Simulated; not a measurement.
# Simulated STM of Ag(221), part 3 of 3

Aim: Tersoff-Hamann images and vacuum spectra of Ag(221).

Plane-wave DFT, PBEsol, built-in PAW (the session's first sound run).

So far, work function, upper face (eV): step 2 (relaxation) 4.38; step 3 (images and spectra) 4.39.

## 4. Another functional: hamiltonian.xc = "rpbe"

This step: plane-wave DFT, RPBE, built-in PAW; Tersoff-Hamann images, but for the change named below.

The geometry is kept and the functional is RPBE; other changes against the main runs: but for the change named below files.

input.yaml reads:

```yaml
crystal:
  lattice:
    - [2.89206674, 0.0, 0.0]
    - [0.0, 8.67620021, 0.0]
    - [0.0, 0.0, 25.8616666667]
  atoms:
    - { symbol: Ag, position: [0.5, 0.83333333, 0.3286717793] }
    - { symbol: Ag, position: [0.0, 0.11111111, 0.3550299671] }
    - { symbol: Ag, position: [0.5, 0.38888889, 0.3813881549] }
    - { symbol: Ag, position: [0.0, 0.66666667, 0.4077463427] }
    - { symbol: Ag, position: [0.5, 0.9429077365, 0.4322884347] }
    - { symbol: Ag, position: [0.0, 0.2223370588, 0.4580658093] }
    - { symbol: Ag, position: [0.5, 0.5027880096, 0.4847024815] }
    - { symbol: Ag, position: [0.0, 0.7783098086, 0.5110159897] }
    - { symbol: Ag, position: [0.5, 0.0564341137, 0.5348810076] }
    - { symbol: Ag, position: [0.0, 0.3357045321, 0.559952608] }
    - { symbol: Ag, position: [0.5, 0.6183317065, 0.5902263398] }
    - { symbol: Ag, position: [0.0, 0.8928467344, 0.6136737217] }
    - { symbol: Ag, position: [0.5, 0.1648363189, 0.6377340801] }
    - { symbol: Ag, position: [0.0, 0.4359195863, 0.6606101415] }
kpoints:
  mp_grid: { grid: [20, 8, 1] }
hamiltonian:
  xc: rpbe
scf:
  occupations: { method: fermi_dirac, width: 0.05 }
  convergence: { dr2_threshold: 1.0e-09 }
  n_extra_bands: 28
efield:
  axis: 3
  dipole_correction: true
  ramp_position: 0.97
  ramp_width: 0.06
output:
  band_densities: [{ e_range: [-1.0, 0] }, { e_range: [0, 1.0] }]
  write_potential: true
  write_density: true
  volumetric_format: npy
```

Command:

```
$ dft run input.yaml --threads 8 --pin off --max-ram 12288MiB --backend cpu --events-out ev --progress --plain --runs-dir out
```

Numbers of over 12 decimals in the logs are rounded to 6 here.

Output:

```text
[...]
Crystal: 14 atoms, lattice volume = 648.925 Å³
Basis set: ecut = 420 eV, 12699 PW (Γ)
Bands: 161, of which v1, the nominal top of the filled ones, is band 133 counted from 1 (132 counted from 0)
Symmetry: 2 space group operations
[...]
k-points: 55 of 160 (time reversal used)
[...]
SCF iter   1: F=—  HF=-106376.958303 eV  |F-HF|=—  |Δ(HF+E_count)|=         —  Δρ=3.66e-3  dr2=9.49e-2  ethr=1.77e-3  p=-0.009 e·Å  D=-2.54e-3 V/Å  ΔV_dip=0.07 eV  dr2_dipole=6.65e-4  V_vac-E_F(+/−)=4.11/4.05 eV  ⟨swp⟩=6.7  Hψ=35215  notcnv=0  defer=692
[...]
SCF iter  10: F=-106376.955521 eV  HF=-106376.955521 eV  |F-HF|=2.47e-10  |Δ(HF+E_count)|=   1.59e-9  Δρ=1.59e-7  dr2=2.25e-10  ethr=1.00e-12  p=-0.005 e·Å  D=-1.34e-3 V/Å  ΔV_dip=0.03 eV  dr2_dipole=9.09e-13  V_vac-E_F(+/−)=4.08/4.04 eV  ⟨swp⟩=15.0  Hψ=36888  notcnv=0
SCF 1 converged in 10 iterations: F = -106376.955521 eV  dr2 = 2.25e-10
[...]
SCF converged after 10 iterations
Free energy (F): -106376.955521 eV
[...]
Internal energy: -106376.916973 eV  (E = F + TS)
E sigma→0 (E₀):  -106376.936247 eV
Entropy (-TS):   -0.038548 eV (-2.753 meV/atom)
Fermi energy:    3.916116 eV
Dipole field:    D = -0.001342 V/Å  (p = -0.004812 e·Å, saw-weighted, corrected)
Work function:   Φ+ = 4.0770 eV   Φ− = 4.0423 eV
[...]
--- Band table (eV; the first three rows and the last of 55) ---
  k-point 0: bands = [... 129 lower, 1.0421, 1.1241, 1.2205, 1.4282, 2.2461, 3.0392, 3.5145, 4.2559, ... 24 higher]
  k-point 1: bands = [... 129 lower, 1.0382, 1.1109, 1.1545, 1.7183, 2.1807, 2.9764, 3.7320, 4.2141, ... 24 higher]
  k-point 2: bands = [... 129 lower, 1.0799, 1.1011, 1.4477, 1.9446, 2.3208, 2.9919, 3.9040, 4.2104, ... 24 higher]
  k-point 54: bands = [... 129 lower, 3.7344, 4.5660, 4.5691, 4.6236, 4.6348, 5.5252, 5.5592, 6.1746, ... 24 higher]
--- Band densities, each state counted as filled ---
  window                                       electrons  max residual (eV)  cut levels
  e_range: [-1, 0]                              3.625000             3.0e-6           0
  e_range: [0, 1]                               4.637500             4.6e-4           0
```

Wall time 4.4 min (8 threads of Arm Neoverse N1, shared host); peak memory 7.5 GiB.

Numbers from this step:

| Quantity | Value |
| --- | --- |
| energy at zero smearing | -106376.9362 eV |
| work function, upper face | 4.077 eV |
| work function, lower face | 4.042 eV |
| dipole along the normal | -0.004812 e·Å |
| decay constant at -1 V | 1.113 Å⁻¹ |
| decay constant at +1 V | 0.9754 Å⁻¹ |
| step between the vacuum levels | 0.03469 eV |

Tip height over the top atom over a1 and a2. Constant current at the density 1.457e-04 e/Å^3, sample bias -1 V.

Ten even steps from '_' (2.41 Å) to '@' (3.33 Å), each cell a mean:
```
::::::::::::::::::::::::::::::::::::::::
........................................
________________________________________
________________________________________
________________________________________
........................................
------------::::::::::::::::::----------
++++++==============================++++
##**************************************
%%%%%%%%%%%%%%%%%%%%%%%%%%%%%%%%%%%%%%%%
@@@@@@@@@@@@@@@@@@%%%%%%@@@@@@@@@@@@@@@@
@@@@@@@@@@@@@@@@@@@@@@@@@@@@@@@@@@@@@@@@
@@@@@@@@@@@@@@@@@@@@@@@@@@@@@@@@@@@@@@@@
@@@@@@@@@@@@@@@@@@@@@@@@@@@@@@@@@@@@@@@@
@@@@@@@@@@@@@@%%%%%%%%%%%%%%@@@@@@@@@@@@
%%%%%%%%%%%%%%%%%%%%%%%%%%%%%%%%%%%%%%%%
########################################
****************************************
++++++++++++++++++++++++++++++++++++++++
++++++++++++++++++++++++++++++++++++++++
========================================
----------------------------------------
```
Columns: a1 from 0 to 0.95; rows upwards: a2 from 0 to 0.967.

Tip height over the top atom over a1 and a2. Constant current at the density 4.454e-04 e/Å^3, sample bias +1 V.

Ten even steps from '0' (2.09 Å) to '9' (3.41 Å), each cell a mean:
```
22222222222222222222
11111111111111111111
00000000000000000000
00000000000000000000
00000000000000000000
11111110000000111111
33332222222222222333
44444444444444444444
66666666666666666666
88888877777777788888
99999888888888889999
99999999999999999999
99999999999999999999
99999999999999999999
99999999999999999999
99999999999999999999
88888888888888888888
77777777777777777777
66666666666666666666
55555555555555555555
44444444444444444444
33333333333333333333
```
Columns: a1 from 0 to 0.95; rows upwards: a2 from 0 to 0.967.

The work function comes to 4.08 eV, -0.31 eV from the first level.

## 5. Another functional: hamiltonian.xc = "lda"

This step: plane-wave DFT, LDA, built-in PAW; Tersoff-Hamann images, but for the change named below.

The geometry is kept and the functional is LDA; other changes against the main runs: but for the change named below files.

input.yaml: that of step 4 with these lines changed.

```diff
@@ -23,3 +23,3 @@
 hamiltonian:
-  xc: rpbe
+  xc: lda
 scf:
```

Output:

```text
[...]
Crystal: 14 atoms, lattice volume = 648.925 Å³
Basis set: ecut = 420 eV, 12699 PW (Γ)
Bands: 161, of which v1, the nominal top of the filled ones, is band 133 counted from 1 (132 counted from 0)
Symmetry: 2 space group operations
[...]
k-points: 55 of 160 (time reversal used)
[...]
SCF iter   1: F=—  HF=-104409.851632 eV  |F-HF|=—  |Δ(HF+E_count)|=         —  Δρ=7.86e-3  dr2=3.46e-1  ethr=1.77e-3  p=-0.009 e·Å  D=-2.54e-3 V/Å  ΔV_dip=0.07 eV  dr2_dipole=1.12e-3  V_vac-E_F(+/−)=4.64/4.58 eV  ⟨swp⟩=6.9  Hψ=35832  notcnv=0  defer=683
[...]
SCF iter  10: F=-104409.761045 eV  HF=-104409.761045 eV  |F-HF|=4.37e-11  |Δ(HF+E_count)|=  5.82e-11  Δρ=1.18e-7  dr2=1.18e-10  ethr=1.00e-12  p=-0.005 e·Å  D=-1.36e-3 V/Å  ΔV_dip=0.04 eV  dr2_dipole=1.25e-12  V_vac-E_F(+/−)=4.69/4.65 eV  ⟨swp⟩=15.1  Hψ=35379  notcnv=0
SCF 1 converged in 10 iterations: F = -104409.761045 eV  dr2 = 1.18e-10
[...]
SCF converged after 10 iterations
Free energy (F): -104409.761045 eV
[...]
Internal energy: -104409.722235 eV  (E = F + TS)
E sigma→0 (E₀):  -104409.741640 eV
Entropy (-TS):   -0.038810 eV (-2.772 meV/atom)
Fermi energy:    3.305006 eV
Dipole field:    D = -0.001366 V/Å  (p = -0.004897 e·Å, saw-weighted, corrected)
Work function:   Φ+ = 4.6866 eV   Φ− = 4.6513 eV
[...]
--- Band table (eV; the first three rows and the last of 55) ---
  k-point 0: bands = [... 129 lower, 0.5756, 0.6378, 0.6569, 0.8583, 1.6592, 2.4276, 2.9054, 3.6658, ... 24 higher]
  k-point 1: bands = [... 129 lower, 0.5719, 0.5994, 0.6436, 1.1181, 1.5964, 2.3678, 3.1186, 3.6179, ... 24 higher]
  k-point 2: bands = [... 129 lower, 0.5554, 0.6126, 0.8704, 1.3612, 1.7109, 2.3841, 3.2988, 3.5918, ... 24 higher]
  k-point 54: bands = [... 129 lower, 3.1336, 3.9515, 3.9553, 3.9975, 4.0098, 4.8830, 4.9171, 5.5542, ... 24 higher]
--- Band densities, each state counted as filled ---
  window                                       electrons  max residual (eV)  cut levels
  e_range: [-1, 0]                              3.625000             2.9e-6           0
  e_range: [0, 1]                               4.587500             4.9e-4           0
```

Wall time 4.5 min (8 threads); peak memory 7.5 GiB.

Numbers from this step:

```yaml
energy_at_zero_smearing: -104409.7416 eV
work_function_upper_face: 4.687 eV
work_function_lower_face: 4.651 eV
dipole_along_the_normal: -0.004897 e·Å
decay_constant_at_minus_1_v: 1.204 Å⁻¹
decay_constant_at_plus_1_v: 1.083 Å⁻¹
step_between_the_vacuum_levels: 0.03530 eV
```

Tip height over the top atom over a1 and a2. Constant current at the density 1.084e-04 e/Å^3, sample bias -1 V.

Ten even steps from '0' (2.41 Å) to '9' (3.31 Å), each cell a mean:
```
22222222222222222222
11111111111111111111
00000000000000000000
00000000000000000000
00000000000000000000
11111111111111111111
33333222222222223333
44444444444444444444
66666666666666666666
88888888888888888888
99999999888889999999
99999999999999999999
99999999999999999999
99999999999999999999
99999999998999999999
88888888888888888888
77777777777777777777
66666666666666666666
55555566666666655555
55555555555555555555
44444444444444444444
33333333333333333333
```
Columns: a1 from 0 to 0.95; rows upwards: a2 from 0 to 0.967.

Tip height over the top atom over a1 and a2. Constant current at the density 3.023e-04 e/Å^3, sample bias +1 V.

Ten even steps from '_' (2.16 Å) to '@' (3.38 Å), each cell a mean:
```
::::::::::::::::::::::::::::::::::::::::
........................................
________________________________________
________________________________________
________________________________________
........................................
--------::::::::::::::::::::::::::------
========================================
****************************************
%%%%%%%%%%######################%%%%%%%%
@@@@@@@@%%%%%%%%%%%%%%%%%%%%%%%%%%@@@@@@
@@@@@@@@@@@@@@@@@@@@@@@@@@@@@@@@@@@@@@@@
@@@@@@@@@@@@@@@@@@@@@@@@@@@@@@@@@@@@@@@@
@@@@@@@@@@@@@@@@@@@@@@@@@@@@@@@@@@@@@@@@
@@@@@@@@@@@@@@@@@@@@@@@@@@@@@@@@@@@@@@@@
@@@@@@@@@@@@%%%%%%%%%%%%%%%%%%@@@@@@@@@@
%%%%%%%%%%%%%%%%%%%%%%%%%%%%%%%%%%%%%%%%
########################################
****************************************
++++++++++++++++++++++++++++++++++++++++
========================================
----------------------------------------
```
Columns: a1 from 0 to 0.95; rows upwards: a2 from 0 to 0.967.

The work function comes to 4.69 eV, +0.30 eV from the first level.

## 6. A changed input

This step: plane-wave DFT, PBEsol, built-in PAW; Tersoff-Hamann images.

A run with a changed input: it repeats the earlier run that gave the images with kpoints.mp_grid.grid from [20, 8, 1] to [5, 2, 1]; its output block differs too.

input.yaml: that of step 5 with these lines changed.

```diff
@@ -21,5 +21,5 @@
 kpoints:
-  mp_grid: { grid: [20, 8, 1] }
+  mp_grid: { grid: [5, 2, 1] }
 hamiltonian:
-  xc: lda
+  xc: pbesol
 scf:
```

Output:

```text
[...]
Crystal: 14 atoms, lattice volume = 648.925 Å³
Basis set: ecut = 420 eV, 12699 PW (Γ)
Bands: 161, of which v1, the nominal top of the filled ones, is band 133 counted from 1 (132 counted from 0)
Symmetry: 2 space group operations
[...]
k-points: 6 of 10
[...]
SCF iter   1: F=—  HF=-105308.051540 eV  |F-HF|=—  |Δ(HF+E_count)|=         —  Δρ=5.81e-3  dr2=2.18e-1  ethr=1.77e-3  p=-0.009 e·Å  D=-2.54e-3 V/Å  ΔV_dip=0.07 eV  dr2_dipole=7.00e-4  V_vac-E_F(+/−)=4.27/4.21 eV  ⟨swp⟩=7.2  Hψ=3875  notcnv=0  defer=48
[...]
SCF iter  12: F=-105308.002329 eV  HF=-105308.002329 eV  |F-HF|=8.00e-10  |Δ(HF+E_count)|=  1.46e-11  Δρ=1.85e-7  dr2=4.60e-10  ethr=1.00e-12  p=-0.005 e·Å  D=-1.33e-3 V/Å  ΔV_dip=0.03 eV  dr2_dipole=8.45e-11  V_vac-E_F(+/−)=4.25/4.21 eV  ⟨swp⟩=14.7  Hψ=4007  notcnv=0
SCF 1 converged in 12 iterations: F = -105308.002329 eV  dr2 = 4.60e-10
[...]
SCF converged after 12 iterations
Free energy (F): -105308.002329 eV
[...]
Internal energy: -105307.957696 eV  (E = F + TS)
E sigma→0 (E₀):  -105307.980012 eV
Entropy (-TS):   -0.044633 eV (-3.188 meV/atom)
Fermi energy:    3.720333 eV
Dipole field:    D = -0.001320 V/Å  (p = -0.004735 e·Å, saw-weighted, corrected)
Work function:   Φ+ = 4.2451 eV   Φ− = 4.2110 eV
[...]
--- Band table (eV; the first three rows and the last of 6) ---
  k-point 0: bands = [... 129 lower, 0.8291, 0.9115, 0.9121, 1.1135, 1.9378, 2.7052, 3.1711, 3.9579, ... 24 higher]
  k-point 1: bands = [... 129 lower, 0.8160, 0.8294, 1.3196, 2.5314, 2.6458, 2.9329, 2.9905, 3.1415, ... 24 higher]
  k-point 2: bands = [... 129 lower, 1.2201, 1.3817, 2.1189, 2.1355, 2.8369, 3.7544, 4.1272, 4.8579, ... 24 higher]
  k-point 5: bands = [... 129 lower, 2.3964, 3.8633, 3.9349, 5.2515, 5.3037, 5.5564, 6.0414, 6.0962, ... 24 higher]
--- Band densities, each state counted as filled ---
  window                                       electrons  max residual (eV)  cut levels
  e_range: [-1, 0]                              3.000000             1.9e-6           0
  e_range: [0, 1]                               4.600000             4.7e-4           0
```

Wall time 28 s (8 threads); peak memory 2.6 GiB.

| quantity | this run | earlier run | difference |
| --- | --- | --- | --- |
| work function, upper face (eV) | 4.245 | 4.391 | -0.15 |
| work function, lower face (eV) | 4.211 | 4.353 | -0.14 |
| dipole along the normal (e·Å) | -0.004735 | -0.005357 | 6.2e-4 |
| decay constant at -1 V (Å⁻¹) | 1.163 | 1.164 | -4.6e-4 |
| corrugation at -1 V, setpoint from 3 Å (Å) | 0.9338 | 0.9169 | 0.017 |
| decay constant at +1 V (Å⁻¹) | 1.049 | 1.037 | 0.013 |
| corrugation at +1 V, setpoint from 3 Å (Å) | 1.241 | 1.276 | -0.035 |

What moves beyond 0.01 in its unit (for the dipole 0.5 % and 5e-5 e·Å, for corrugations under 0.1 Å a tenth of their size): work function, upper face (-0.146 eV), work function, lower face (-0.142 eV), dipole along the normal (+0.000622 e·Å), corrugation at +1 V, setpoint from 3 Å (-0.0354 Å) and corrugation at -1 V, setpoint from 3 Å (+0.0169 Å), among others.

The change shows in the results, which are not taken further.

## 7. Varying the input

Another changed input: it repeats the earlier run that gave the images with scf.eigensolver.kind to davidson and kpoints.mp_grid.grid from [20, 8, 1] to [7, 3, 1]; its output block differs too.

input.yaml: that of step 6 with these lines changed.

```diff
@@ -21,3 +21,3 @@
 kpoints:
-  mp_grid: { grid: [5, 2, 1] }
+  mp_grid: { grid: [7, 3, 1] }
 hamiltonian:
@@ -28,2 +28,3 @@
   n_extra_bands: 28
+  eigensolver: { kind: davidson }
 efield:
```

Output:

```text
[...]
Crystal: 14 atoms, lattice volume = 648.925 Å³
Basis set: ecut = 420 eV, 12699 PW (Γ)
Bands: 161, of which v1, the nominal top of the filled ones, is band 133 counted from 1 (132 counted from 0)
Symmetry: 2 space group operations
[...]
k-points: 8 of 21 (time reversal used)
[...]
SCF iter   1: F=—  HF=-105308.050587 eV  |F-HF|=—  |Δ(HF+E_count)|=         —  Δρ=5.86e-3  dr2=2.28e-1  ethr=1.77e-3  p=-0.009 e·Å  D=-2.54e-3 V/Å  ΔV_dip=0.07 eV  dr2_dipole=7.22e-4  V_vac-E_F(+/−)=4.43/4.37 eV  ⟨swp⟩=13.8  Hψ=6892  notcnv=0  reapply=6
[...]
SCF iter   9: F=-105307.989728 eV  HF=-105307.989728 eV  |F-HF|=1.44e-9  |Δ(HF+E_count)|=   1.07e-8  Δρ=3.71e-7  dr2=8.67e-10  ethr=7.26e-12 (applied; sched 4.99e-12)  p=-0.005 e·Å  D=-1.43e-3 V/Å  ΔV_dip=0.04 eV  dr2_dipole=1.64e-12  V_vac-E_F(+/−)=4.44/4.40 eV  ⟨swp⟩=3.0  Hψ=2876  notcnv=0
SCF 1 converged in 9 iterations: F = -105307.989728 eV  dr2 = 8.67e-10
[...]
SCF converged after 9 iterations
Free energy (F): -105307.989728 eV
[...]
Internal energy: -105307.967178 eV  (E = F + TS)
E sigma→0 (E₀):  -105307.978453 eV
Entropy (-TS):   -0.022550 eV (-1.611 meV/atom)
Fermi energy:    3.535900 eV
Dipole field:    D = -0.001435 V/Å  (p = -0.005145 e·Å, saw-weighted, corrected)
Work function:   Φ+ = 4.4404 eV   Φ− = 4.4033 eV
[...]
--- Band table (eV; the first three rows and the last of 8) ---
  k-point 0: bands = [... 129 lower, 0.8319, 0.9026, 0.9109, 1.1091, 1.9170, 2.6969, 3.1760, 3.9448, ... 24 higher]
  k-point 1: bands = [... 129 lower, 0.8068, 0.8555, 1.3903, 1.6415, 2.3562, 2.7444, 3.3620, 3.7308, ... 24 higher]
  k-point 2: bands = [... 129 lower, 0.8963, 1.0367, 1.6642, 1.7029, 2.4151, 3.2864, 3.7028, 4.4365, ... 24 higher]
  k-point 7: bands = [... 129 lower, 3.2331, 4.0721, 4.5197, 4.6802, 4.7541, 5.5025, 5.5949, 5.8484, ... 24 higher]
--- Band densities, each state counted as filled ---
  window                                       electrons  max residual (eV)  cut levels
  e_range: [-1, 0]                              3.428571             2.6e-6           0
  e_range: [0, 1]                               4.095238             3.4e-4           0
```

It took 55 s on 8 threads; peak memory 3.8 GiB.

| quantity | this run | earlier run | difference |
| --- | --- | --- | --- |
| work function, upper face (eV) | 4.440 | 4.391 | 0.049 |
| work function, lower face (eV) | 4.403 | 4.353 | 0.051 |
| dipole along the normal (e·Å) | -0.005145 | -0.005357 | 2.1e-4 |
| decay constant at -1 V (Å⁻¹) | 1.164 | 1.164 | 5.7e-4 |
| corrugation at -1 V, setpoint from 3 Å (Å) | 0.9000 | 0.9169 | -0.017 |
| decay constant at +1 V (Å⁻¹) | 1.039 | 1.037 | 0.0016 |
| corrugation at +1 V, setpoint from 3 Å (Å) | 1.396 | 1.276 | 0.12 |

What moves beyond 0.01 in its unit (for the dipole 0.5 % and 5e-5 e·Å, for corrugations under 0.1 Å a tenth of their size): corrugation at +1 V, setpoint from 3 Å (+0.12 Å), work function, lower face (+0.0507 eV), work function, upper face (+0.0492 eV), dipole along the normal (+0.000212 e·Å) and corrugation at -1 V, setpoint from 3 Å (-0.017 Å).

The change shows in the results, which are not taken further.

## 8. Results

```json
{
  "work function": "4.39 eV",
  "filled states, sample bias -0.3 V, setpoint the mean density at 3 Å": "corrugation 0.94 Å, highest over Ag",
  "filled states, sample bias -0.3 V, setpoint the mean density at 5 Å": "corrugation 0.72 Å, highest 0.7 Å off the nearest upper atom (Ag)",
  "filled states, sample bias -1 V, setpoint the mean density at 3 Å": "corrugation 0.92 Å, highest over Ag",
  "filled states, sample bias -1 V, setpoint the mean density at 5 Å": "corrugation 0.62 Å, highest over Ag",
  "filled states, sample bias -2 V, setpoint the mean density at 3 Å": "corrugation 1.0 Å, highest over Ag",
  "filled states, sample bias -2 V, setpoint the mean density at 5 Å": "corrugation 0.69 Å, highest over Ag",
  "empty states, sample bias +0.3 V, setpoint the mean density at 3 Å": "corrugation 1.1 Å, highest over Ag",
  "empty states, sample bias +0.3 V, setpoint the mean density at 5 Å": "corrugation 0.85 Å, highest over Ag",
  "empty states, sample bias +1 V, setpoint the mean density at 3 Å": "corrugation 1.3 Å, highest over Ag",
  "empty states, sample bias +1 V, setpoint the mean density at 5 Å": "corrugation 0.93 Å, highest over Ag",
  "empty states, sample bias +2 V, setpoint the mean density at 3 Å": "corrugation 1.4 Å, highest over Ag",
  "empty states, sample bias +2 V, setpoint the mean density at 5 Å": "corrugation 1.0 Å, highest over Ag"
}
```

In words: The bright spots lie over Ag or, by bias and height, over a point to the side of Ag in the filled states and over Ag in the empty states, with corrugations from 0.62 to 1.4 Å. Between 3 and 5 Å the density falls as exp(−2κz) with κ from 0.95 to 1.20 Å⁻¹, so the current drops by a factor of 6.6 to 11 per ångström. On this stepped face the corrugation is mostly the profile of the step. The Tersoff-Hamann model takes an s-wave tip and leaves out forces between tip and sample. The in-plane cell was held at the value typed in, not relaxed. Spin-orbit coupling is left out, which matters for the bands of elements this heavy.

[Logs are printed without paths, hosts, clocks, repeated set-up lines and the standing remarks that a program may print on its own settings, such as how far it seeks lower states.]

[Hosts, paths, dates, database ids (printed as entryN), source tags and the programs' standing remarks are cut or masked in the printed files.]
